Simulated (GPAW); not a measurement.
# pentane-1,5-diamine between two Au chains: converging a transmission, part 2 of 4

How do the numerical settings move the conductance of pentane-1,5-diamine between two Au chains?

GPAW 26.7.0; GPAW LCAO, PAW setups; Landauer transmission from Green's functions with principal layers (ASE), zero bias.

So far, transmission at the Fermi level (one spin): step 2 (the reference run) 5.3e-4; step 3 (broadening 1.00e-6 eV) 5.3e-4; step 4 (broadening 0.001 eV) 5.2e-4; step 5 (broadening 0.01 eV) 4.8e-4; step 6 (broadening 0.05 eV) 3.1e-4.

### 8. Varying the density threshold: conv = 0.1

The Hamiltonian is taken from the last density. The density threshold is one of the tests that end the cycle; the energy must settle too, so a loose value may not be the test that decides.

This step: GPAW LCAO, PAW setups; Landauer transmission from Green's functions with principal layers (ASE), zero bias (GPAW 26.7.0).

Contents of run.py:

```python
import json
import numpy as np
from ase import Atoms
from ase.transport.calculators import TransportCalculator
from gpaw import GPAW, FermiDirac
from gpaw.lcao.tools import get_lcao_hamiltonian
from scipy.linalg import eigh

# The junction with lead layers at both ends, along the third cell vector
device = Atoms(
    ['Au', 'Au', 'Au', 'Au', 'Au', 'N', 'H', 'H', 'H', 'H', 'C', 'H', 'C', 'H', 'H', 'C', 'H', 'H', 'C', 'H', 'H', 'C', 'H', 'N', 'H', 'H', 'Au', 'Au', 'Au', 'Au', 'Au'],
    positions=[
        [5.66759, 5.10502, 1.30000],
        [5.66759, 5.10502, 3.90000],
        [5.66759, 5.10502, 6.50000],
        [5.66759, 5.10502, 9.10000],
        [5.66759, 5.10502, 11.70000],
        [5.33162, 4.76443, 13.65223],
        [4.97594, 3.80901, 13.65527],
        [4.52816, 5.36072, 13.84861],
        [7.18058, 4.27312, 14.49011],
        [6.68720, 5.95368, 14.70625],
        [6.32440, 4.92015, 14.70947],
        [5.36646, 3.53632, 16.06707],
        [5.73311, 4.57053, 16.07481],
        [4.87126, 5.21702, 16.28304],
        [7.63477, 4.08811, 16.98047],
        [6.77244, 4.73401, 17.18602],
        [7.13798, 5.76809, 17.19739],
        [5.81983, 3.34828, 18.54028],
        [6.18449, 4.38322, 18.55454],
        [5.31923, 5.02738, 18.75628],
        [8.08519, 3.90171, 19.47642],
        [7.22313, 4.55173, 19.66223],
        [7.58362, 5.58567, 19.68636],
        [6.63887, 4.22215, 20.95653],
        [6.33257, 3.25000, 20.95862],
        [7.35374, 4.29717, 21.67922],
        [5.66759, 5.10502, 22.47878],
        [5.66759, 5.10502, 25.07878],
        [5.66759, 5.10502, 27.67878],
        [5.66759, 5.10502, 30.27878],
        [5.66759, 5.10502, 32.87878]],
    cell=[[11.33519, 0.0, 0.0], [0.0, 10.21003, 0.0], [0.0, 0.0, 34.17878]],
    pbc=True)

# One principal layer of the lead: the first 3 atoms of the device
lead = Atoms(
    ['Au', 'Au', 'Au'],
    positions=[
        [5.66759, 5.10502, 1.30000],
        [5.66759, 5.10502, 3.90000],
        [5.66759, 5.10502, 6.50000]],
    cell=[[11.33519, 0.0, 0.0], [0.0, 10.21003, 0.0], [0.0, 0.0, 7.8]],
    pbc=True)

settings = dict(mode='lcao', basis='szp(dzp)', xc='PBE', h=0.18,
                occupations=FermiDirac(0.1), maxiter=250,
                mixer=dict(beta=0.1, nmaxold=8, weight=100.0),
                convergence=dict(density=0.1))
energies = np.arange(-3, 3 + 1e-9, 0.075)
eta = 0.0001
n1, n2 = 1, 1
# k and -k transmit alike, so half of the mesh across the current serves
mesh = [(i, j) for i in range(n1) for j in range(n2) if (i, j) <= (-i % n1, -j % n2)]
weights = np.array([1 if (i, j) == (-i % n1, -j % n2) else 2 for i, j in mesh]) / (n1 * n2)

# [... helper functions left out ...]
fermi_lead = ground_state(lead, (1, 1, 15), 'lead.txt')
fermi_device = ground_state(device, (1, 1, 3), 'device.txt')
# [... loop over the mesh left out, but for ...]
        # Shift the lead onto the potential of the device's first layer
        shift = ((H[:, 0, 0] - H0[:, 0, 0]) / S0[0, 0]).real.mean()
# [...]
kT = 8.617333e-5 * 300
bias = [0.1, 0.2, 0.5, 1.0, 1.5, 2.0]
# [... integrals and printing left out ...]
```

The run is started by

```sh
> OMP_NUM_THREADS=1 OPENBLAS_NUM_THREADS=2 python run.py
```

The program printed:

```text
basis functions: device 209, principal layer 27
Fermi level: lead -4.8223 eV, device -3.5583 eV; lead shifted by -0.0051 eV
largest coupling past the next layer 2.47e-07 eV, largest misfit of the first layer 0.104 eV
  E-E_F (eV)   T (one spin)  channels
    -3.000    7.3107e-04    1.0000
    -2.925    7.9286e-04    1.0000
    -2.850    4.7907e-06    1.0000
    -2.775    4.9665e-03    3.0000
    -2.700    9.1025e-03    3.0000
    -2.625    1.4430e-02    3.0000
    -2.550    1.3698e-02    3.0000
    -2.475    9.3142e-03    3.0000
    -2.400    5.3219e-03    3.0000
    -2.325    2.2899e-03    3.0000
    -2.250    3.4992e-03    3.0000
    -2.175    3.6722e-03    3.0000
    -2.100    4.4698e-03    3.0000
    -2.025    3.3473e-03    3.0000
    -1.950    7.0497e-04    3.0000
    -1.875    3.3719e-04    3.0000
[...]
2.475    9.8387e-04    1.0000
     2.550    1.0825e-03    1.0000
     2.625    1.1978e-03    1.0000
     2.700    1.3332e-03    1.0000
     2.775    1.4933e-03    1.0000
     2.850    1.6834e-03    1.0000
     2.925    1.9108e-03    1.0000
     3.000    2.1844e-03    1.0000
conductance at 300 K: 0.00054829 G0 a cell; thermopower 9.707 uV/K
current from the zero-bias T(E) at 0.1 V: 0.0042579 uA
current from the zero-bias T(E) at 0.2 V: 0.0085307 uA
current from the zero-bias T(E) at 0.5 V: 0.020508 uA
current from the zero-bias T(E) at 1.0 V: 0.036908 uA
current from the zero-bias T(E) at 1.5 V: 0.05299 uA
current from the zero-bias T(E) at 2.0 V: 0.069809 uA
```

It took 48 s on 2 threads of Arm Neoverse V2, shared host; peak memory 1.9 GiB.

Numbers from this step:

| Quantity | Value |
| --- | --- |
| conductance | 5.48e-4 G₀ |
| largest misfit of the first principal layer | 0.1040 eV |
| shift that aligns the lead | -0.005123 eV |
| transmission at the Fermi level (one spin) | 5.39e-4 |
| open channels of the lead at the Fermi level (one spin) | 1 |

One spin. Transmission, zone mean against energy, zero at the Fermi level:

energy (eV), transmission, zone mean and a bar:
```
    -3.00     0.0007 #
    -2.77     0.0050 ##########
    -2.62     0.0144 ##############################
    -2.55     0.0137 ############################
    -2.40     0.0053 ###########
    -2.17     0.0037 #######
    -2.10     0.0045 #########
    -1.95     0.0007 #
    -1.73     0.0004 
    -1.57     0.0004 
    -1.35     0.0005 
    -1.12     0.0005 
    -0.90     0.0005 
    -0.75     0.0005 
    -0.53     0.0004 
    -0.30     0.0004 
    -0.07     0.0006 #
     0.00     0.0005 
     0.07     0.0005 
     0.30     0.0004 
     0.53     0.0004 
     0.75     0.0004 
     0.90     0.0004 
     1.12     0.0004 
     1.35     0.0004 
     1.57     0.0005 
     1.73     0.0005 
     1.95     0.0006 
     2.17     0.0007 #
     2.40     0.0009 #
     2.55     0.0011 #
     2.77     0.0015 ##
     3.00     0.0022 ####
```

Crossings of the lead's bands, unfolded to its shortest repeat. Table of open channels, zone mean by energy, zero at the Fermi level:

```tsv
energy (eV)	open channels, zone mean
-3.0000	1
-2.7750	3
-2.4750	3
-2.2500	3
-2.0250	3
-1.7250	3
-1.5000	3
-1.2750	3
-0.9750	6
-0.7500	4
-0.5250	4
-0.2250	3
0.0000	1
0.2250	1
0.5250	1
0.7500	1
0.9750	1
1.2750	1
1.5000	1
1.7250	1
2.0250	1
2.2500	1
2.4750	1
2.7750	1
3.0000	1
```

Not self-consistent under bias; the bias window is split evenly. Table of current through one cell, from the zero-bias transmission by bias:

```tsv
bias (V)	current through one cell, from the zero-bias transmission (nA)
0.100	4.26
0.200	8.53
0.500	20.5
1.000	36.9
1.500	53.0
2.000	69.8
```

The conductance, 5.5e-4 G₀, lies 2.2 % above that of the base run.

### 9. Density threshold: conv = 0.01

run.py, as its differences from that of step 8:

```diff
@@ -59,3 +59,3 @@
                 mixer=dict(beta=0.1, nmaxold=8, weight=100.0),
-                convergence=dict(density=0.1))
+                convergence=dict(density=0.01))
 energies = np.arange(-3, 3 + 1e-9, 0.075)
```

The program printed:

```text
basis functions: device 209, principal layer 27
Fermi level: lead -4.8223 eV, device -3.5583 eV; lead shifted by -0.0051 eV
largest coupling past the next layer 2.47e-07 eV, largest misfit of the first layer 0.104 eV
  E-E_F (eV)   T (one spin)  channels
    -3.000    7.3107e-04    1.0000
    -2.925    7.9286e-04    1.0000
    -2.850    4.7907e-06    1.0000
    -2.775    4.9665e-03    3.0000
    -2.700    9.1025e-03    3.0000
    -2.625    1.4430e-02    3.0000
    -2.550    1.3698e-02    3.0000
    -2.475    9.3142e-03    3.0000
    -2.400    5.3219e-03    3.0000
    -2.325    2.2899e-03    3.0000
    -2.250    3.4992e-03    3.0000
    -2.175    3.6722e-03    3.0000
    -2.100    4.4698e-03    3.0000
    -2.025    3.3473e-03    3.0000
    -1.950    7.0497e-04    3.0000
    -1.875    3.3719e-04    3.0000
[...]
2.475    9.8387e-04    1.0000
     2.550    1.0825e-03    1.0000
     2.625    1.1978e-03    1.0000
     2.700    1.3332e-03    1.0000
     2.775    1.4933e-03    1.0000
     2.850    1.6834e-03    1.0000
     2.925    1.9108e-03    1.0000
     3.000    2.1844e-03    1.0000
conductance at 300 K: 0.00054829 G0 a cell; thermopower 9.707 uV/K
current from the zero-bias T(E) at 0.1 V: 0.0042579 uA
current from the zero-bias T(E) at 0.2 V: 0.0085307 uA
current from the zero-bias T(E) at 0.5 V: 0.020508 uA
current from the zero-bias T(E) at 1.0 V: 0.036908 uA
current from the zero-bias T(E) at 1.5 V: 0.05299 uA
current from the zero-bias T(E) at 2.0 V: 0.069809 uA
```

Run time: 48 s. Hardware: 2 threads; peak memory 1.9 GiB.

One spin. Transmission, zone mean against energy, zero at the Fermi level:

```tsv
energy (eV)	transmission, zone mean
-3.0000	7.3e-4
-2.7750	0.00497
-2.6250	0.0144
-2.4750	0.00931
-2.2500	0.00350
-2.1000	0.00447
-2.0250	0.00335
-1.7250	4.1e-4
-1.5000	4.6e-4
-1.2750	4.5e-4
-0.9750	4.9e-4
-0.7500	4.5e-4
-0.5250	4.3e-4
-0.2250	5.3e-4
0.0000	5.4e-4
0.2250	4.5e-4
0.5250	4.0e-4
0.7500	3.9e-4
0.9750	3.9e-4
1.2750	4.1e-4
1.5000	4.4e-4
1.7250	5.0e-4
2.0250	6.2e-4
2.2500	7.6e-4
2.4750	9.8e-4
2.7750	0.00149
3.0000	0.00218
```

Crossings of the lead's bands, unfolded to its shortest repeat. Open channels, zone mean against energy, zero at the Fermi level:

```tsv
energy (eV)	open channels, zone mean
-3.00	1
-2.85	1
-2.70	3
-2.55	3
-2.33	3
-2.17	3
-2.02	3
-1.88	3
-1.73	3
-1.57	3
-1.35	3
-1.20	6
-1.05	6
-0.90	6
-0.75	4
-0.60	4
-0.38	4
-0.23	3
-0.07	1
0.00	1
0.07	1
0.23	1
0.38	1
0.60	1
0.75	1
0.90	1
1.05	1
1.20	1
1.35	1
1.57	1
1.73	1
1.88	1
2.02	1
2.17	1
2.33	1
2.55	1
2.70	1
2.85	1
3.00	1
```

Not self-consistent under bias; the bias window is split evenly. Table of current through one cell, from the zero-bias transmission by bias:

```tsv
bias (V)	current through one cell, from the zero-bias transmission (nA)
0.100	4.26
0.200	8.53
0.500	20.5
1.000	36.9
1.500	53.0
2.000	69.8
```

The conductance, 5.5e-4 G₀, lies 2.2 % above that of the base run.

### 10. Varying the density threshold: conv = 0.001

run.py, as its differences from that of step 9:

```diff
@@ -59,3 +59,3 @@
                 mixer=dict(beta=0.1, nmaxold=8, weight=100.0),
-                convergence=dict(density=0.01))
+                convergence=dict(density=0.001))
 energies = np.arange(-3, 3 + 1e-9, 0.075)
```

The program printed:

```text
basis functions: device 209, principal layer 27
Fermi level: lead -4.8223 eV, device -3.5341 eV; lead shifted by -0.0392 eV
largest coupling past the next layer 2.47e-07 eV, largest misfit of the first layer 0.085 eV
  E-E_F (eV)   T (one spin)  [channel counts left out]
    -3.000    2.1716e-03
    -2.925    8.7460e-04
    -2.850    1.6589e-03
[...]
2.925    1.9692e-03
     3.000    2.2544e-03
conductance at 300 K: 0.000536 G0 a cell; thermopower 9.034 uV/K
current from the zero-bias T(E) at 0.1 V: 0.004158 uA
current from the zero-bias T(E) at 0.2 V: 0.0083048 uA
current from the zero-bias T(E) at 0.5 V: 0.019817 uA
current from the zero-bias T(E) at 1.0 V: 0.036797 uA
current from the zero-bias T(E) at 1.5 V: 0.053246 uA
current from the zero-bias T(E) at 2.0 V: 0.070167 uA
```

Wall time 59 s (2 threads); peak memory 1.9 GiB.

The conductance equals that of the base run to 0.2 %.

### 11. Density threshold: conv = 1e-06

run.py, as its differences from that of step 10:

```diff
@@ -59,3 +59,3 @@
                 mixer=dict(beta=0.1, nmaxold=8, weight=100.0),
-                convergence=dict(density=0.001))
+                convergence=dict(density=1e-06))
 energies = np.arange(-3, 3 + 1e-9, 0.075)
```

The program printed:

```text
basis functions: device 209, principal layer 27
Fermi level: lead -4.8225 eV, device -3.5348 eV; lead shifted by -0.0383 eV
largest coupling past the next layer 2.47e-07 eV, largest misfit of the first layer 0.087 eV
  E-E_F (eV)   T (one spin)  [channel counts left out]
    -3.000    2.1688e-03
    -2.925    8.6901e-04
    -2.850    1.6351e-03
[...]
2.925    1.9664e-03
     3.000    2.2508e-03
conductance at 300 K: 0.00053664 G0 a cell; thermopower 9.098 uV/K
current from the zero-bias T(E) at 0.1 V: 0.0041631 uA
current from the zero-bias T(E) at 0.2 V: 0.0083164 uA
current from the zero-bias T(E) at 0.5 V: 0.019873 uA
current from the zero-bias T(E) at 1.0 V: 0.036828 uA
current from the zero-bias T(E) at 1.5 V: 0.052904 uA
current from the zero-bias T(E) at 2.0 V: 0.069546 uA
```

Wall time 86 s (2 threads); peak memory 1.9 GiB.

The conductance equals that of the base run to 0.2 %.

### 12. Convergence in the density threshold

The runs and the base run on one axis.

This step: convergence of the conductance (GPAW 26.7.0).

Table of conductance by log10 of the density threshold:

```tsv
log10 of the density threshold	conductance (G₀)
-6.00	5.4e-4
-4.00	5.4e-4
-3.00	5.4e-4
-2.00	5.5e-4
-1.00	5.5e-4
```

### 13. K-points along the lead: lead_nz = 2

The lead's own mesh along the current sets its density and potential; where the lead is aligned to the junction's end layer, a rigid shift drops out.

This step: GPAW LCAO, PAW setups; Landauer transmission from Green's functions with principal layers (ASE), zero bias (GPAW 26.7.0).

run.py, as its differences from that of step 11:

```diff
@@ -59,3 +59,3 @@
                 mixer=dict(beta=0.1, nmaxold=8, weight=100.0),
-                convergence=dict(density=1e-06))
+                convergence=dict(density=0.0001))
 energies = np.arange(-3, 3 + 1e-9, 0.075)
@@ -68,3 +68,3 @@
 # [... helper functions left out ...]
-fermi_lead = ground_state(lead, (1, 1, 15), 'lead.txt')
+fermi_lead = ground_state(lead, (1, 1, 2), 'lead.txt')
 fermi_device = ground_state(device, (1, 1, 3), 'device.txt')
```

The program printed:

```text
basis functions: device 209, principal layer 27
Fermi level: lead -4.0167 eV, device -3.5348 eV; lead shifted by 0.5253 eV
largest coupling past the next layer 2.47e-07 eV, largest misfit of the first layer 0.295 eV
  E-E_F (eV)   T (one spin)  [channel counts left out]
    -3.000    2.5200e-03
    -2.925    9.2477e-04
    -2.850    6.3531e-06
    -2.775    2.3371e-02
    -2.700    4.4977e-03
    -2.625    7.6863e-02
    -2.550    7.3072e-03
    -2.475    6.5601e-03
    -2.400    8.2162e-04
    -2.325    3.1900e-03
    -2.250    3.7258e-03
    -2.175    4.3556e-03
    -2.100    4.0563e-03
    -2.025    1.9976e-03
    -1.950    4.4381e-04
    -1.875    3.2458e-04
[...]
2.475    9.7308e-04
     2.550    1.0724e-03
     2.625    1.1896e-03
     2.700    1.3285e-03
     2.775    1.4940e-03
     2.850    1.6925e-03
     2.925    1.9321e-03
     3.000    2.2231e-03
conductance at 300 K: 0.00052215 G0 a cell; thermopower 6.609 uV/K
current from the zero-bias T(E) at 0.1 V: 0.0040491 uA
current from the zero-bias T(E) at 0.2 V: 0.008114 uA
current from the zero-bias T(E) at 0.5 V: 0.020114 uA
current from the zero-bias T(E) at 1.0 V: 0.036702 uA
current from the zero-bias T(E) at 1.5 V: 0.054597 uA
current from the zero-bias T(E) at 2.0 V: 0.069062 uA
```

It took 70 s on 2 threads; peak memory 1.9 GiB.

This step gave:

| Quantity | Value |
| --- | --- |
| conductance | 5.22e-4 G₀ |
| largest misfit of the first principal layer | 0.2947 eV |
| shift that aligns the lead | 0.5253 eV |
| transmission at the Fermi level (one spin) | 5.20e-4 |

One spin. Transmission, zone mean against energy, zero at the Fermi level:

```tsv
energy (eV)	transmission, zone mean
-3.00	0.00252
-2.77	0.0234
-2.62	0.0769
-2.55	0.00731
-2.40	8.2e-4
-2.17	0.00436
-1.95	4.4e-4
-1.73	4.5e-4
-1.57	4.7e-4
-1.35	4.0e-4
-1.12	3.9e-4
-0.90	3.4e-4
-0.75	4.7e-4
-0.53	5.5e-4
-0.30	4.7e-4
-0.07	5.6e-4
0.00	5.2e-4
0.07	4.9e-4
0.30	4.3e-4
0.53	3.9e-4
0.75	3.8e-4
0.90	3.9e-4
1.12	4.0e-4
1.35	4.2e-4
1.57	4.6e-4
1.73	5.0e-4
1.95	5.8e-4
2.17	7.0e-4
2.40	8.9e-4
2.55	0.00107
2.77	0.00149
3.00	0.00222
```

Not self-consistent under bias; the bias window is split evenly. Current through one cell, from the zero-bias transmission against bias:

```tsv
bias (V)	current through one cell, from the zero-bias transmission (nA)
0.100	4.05
0.200	8.11
0.500	20.1
1.000	36.7
1.500	54.6
2.000	69.1
```

The conductance, 5.2e-4 G₀, lies 2.7 % below that of the base run. The first layer now differs from the lead by 0.29 eV after a shift of 0.53 eV, a far poorer match of lead and junction than at the start, whatever the conductance shows.

### 14. K-points along the lead: lead_nz = 4

run.py, as its differences from that of step 13:

```diff
@@ -68,3 +68,3 @@
 # [... helper functions left out ...]
-fermi_lead = ground_state(lead, (1, 1, 2), 'lead.txt')
+fermi_lead = ground_state(lead, (1, 1, 4), 'lead.txt')
 fermi_device = ground_state(device, (1, 1, 3), 'device.txt')
```

The program printed:

```text
basis functions: device 209, principal layer 27
Fermi level: lead -4.8435 eV, device -3.5348 eV; lead shifted by -0.0484 eV
largest coupling past the next layer 2.47e-07 eV, largest misfit of the first layer 0.087 eV
  E-E_F (eV)   T (one spin)  [channel counts left out]
    -3.000    2.1527e-03
    -2.925    8.5899e-04
    -2.850    1.6429e-03
    -2.775    1.2903e-02
    -2.700    1.4883e-02
    -2.625    1.3146e-02
    -2.550    1.0148e-02
    -2.475    6.7877e-03
    -2.400    8.7747e-04
    -2.325    3.4413e-03
    -2.250    3.6053e-03
    -2.175    3.9693e-03
    -2.100    4.2894e-03
    -2.025    1.8473e-03
    -1.950    3.8303e-04
    -1.875    2.9839e-04
[...]
2.475    1.0076e-03
     2.550    1.1102e-03
     2.625    1.2303e-03
     2.700    1.3712e-03
     2.775    1.5378e-03
     2.850    1.7356e-03
     2.925    1.9723e-03
     3.000    2.2573e-03
conductance at 300 K: 0.00053487 G0 a cell; thermopower 8.868 uV/K
current from the zero-bias T(E) at 0.1 V: 0.0041487 uA
current from the zero-bias T(E) at 0.2 V: 0.0082838 uA
current from the zero-bias T(E) at 0.5 V: 0.019774 uA
current from the zero-bias T(E) at 1.0 V: 0.036729 uA
current from the zero-bias T(E) at 1.5 V: 0.052834 uA
current from the zero-bias T(E) at 2.0 V: 0.0692 uA
```

The job ended after 69 s (2 threads; peak memory 1.9 GiB).

This step gave:

- conductance: 5.35e-4 G₀
- largest misfit of the first principal layer: 0.08697 eV
- shift that aligns the lead: -0.04843 eV
- transmission at the Fermi level (one spin): 5.28e-4

One spin. Table of transmission, zone mean by energy, zero at the Fermi level:

energy (eV), transmission, zone mean and a bar:
```
    -3.00     0.0022 ####
    -2.85     0.0016 ###
    -2.70     0.0149 ##############################
    -2.55     0.0101 ####################
    -2.33     0.0034 ######
    -2.17     0.0040 ########
    -2.10     0.0043 ########
    -2.02     0.0018 ###
    -1.88     0.0003 
    -1.73     0.0004 
    -1.57     0.0004 
    -1.35     0.0005 
    -1.20     0.0004 
    -1.05     0.0004 
    -0.90     0.0005 
    -0.75     0.0006 #
    -0.60     0.0004 
    -0.38     0.0005 
    -0.23     0.0005 
    -0.07     0.0006 #
     0.00     0.0005 
     0.07     0.0005 
     0.23     0.0004 
     0.38     0.0004 
     0.60     0.0004 
     0.75     0.0004 
     0.90     0.0004 
     1.05     0.0004 
     1.20     0.0004 
     1.35     0.0004 
     1.57     0.0005 
     1.73     0.0005 
     1.88     0.0006 #
     2.02     0.0006 #
     2.17     0.0007 #
     2.33     0.0008 #
     2.55     0.0011 ##
     2.70     0.0014 ##
     2.85     0.0017 ###
     3.00     0.0023 ####
```

Not self-consistent under bias; the bias window is split evenly. The current through one cell, from the zero-bias transmission by bias:

```tsv
bias (V)	current through one cell, from the zero-bias transmission (nA)
0.100	4.15
0.200	8.28
0.500	19.8
1.000	36.7
1.500	52.8
2.000	69.2
```

The conductance, 5.3e-4 G₀, lies 0.3 % below that of the base run.

### 15. Varying the k-points along the lead: lead_nz = 8

run.py, as its differences from that of step 14:

```diff
@@ -68,3 +68,3 @@
 # [... helper functions left out ...]
-fermi_lead = ground_state(lead, (1, 1, 4), 'lead.txt')
+fermi_lead = ground_state(lead, (1, 1, 8), 'lead.txt')
 fermi_device = ground_state(device, (1, 1, 3), 'device.txt')
```

The program printed:

```text
basis functions: device 209, principal layer 27
Fermi level: lead -4.8228 eV, device -3.5348 eV; lead shifted by -0.0392 eV
largest coupling past the next layer 2.47e-07 eV, largest misfit of the first layer 0.087 eV
  E-E_F (eV)   T (one spin)  [channel counts left out]
    -3.000    2.1738e-03
    -2.925    8.6583e-04
    -2.850    1.6459e-03
[...]
2.925    1.9660e-03
     3.000    2.2503e-03
conductance at 300 K: 0.00053644 G0 a cell; thermopower 9.076 uV/K
current from the zero-bias T(E) at 0.1 V: 0.0041615 uA
current from the zero-bias T(E) at 0.2 V: 0.0083125 uA
current from the zero-bias T(E) at 0.5 V: 0.019864 uA
current from the zero-bias T(E) at 1.0 V: 0.036836 uA
current from the zero-bias T(E) at 1.5 V: 0.05278 uA
current from the zero-bias T(E) at 2.0 V: 0.069255 uA
```

Wall time 69 s (2 threads); peak memory 1.9 GiB.

The conductance equals that of the base run to 0.2 %.

(Continued in part 3 of 4.)

[Logs are printed without paths, hosts, clocks, repeated set-up lines and the standing remarks that a program may print on its own settings, such as how far it seeks lower states.]

[Hosts, paths, dates, database ids (printed as entryN), source tags and the programs' standing remarks are cut or masked in the printed files.]
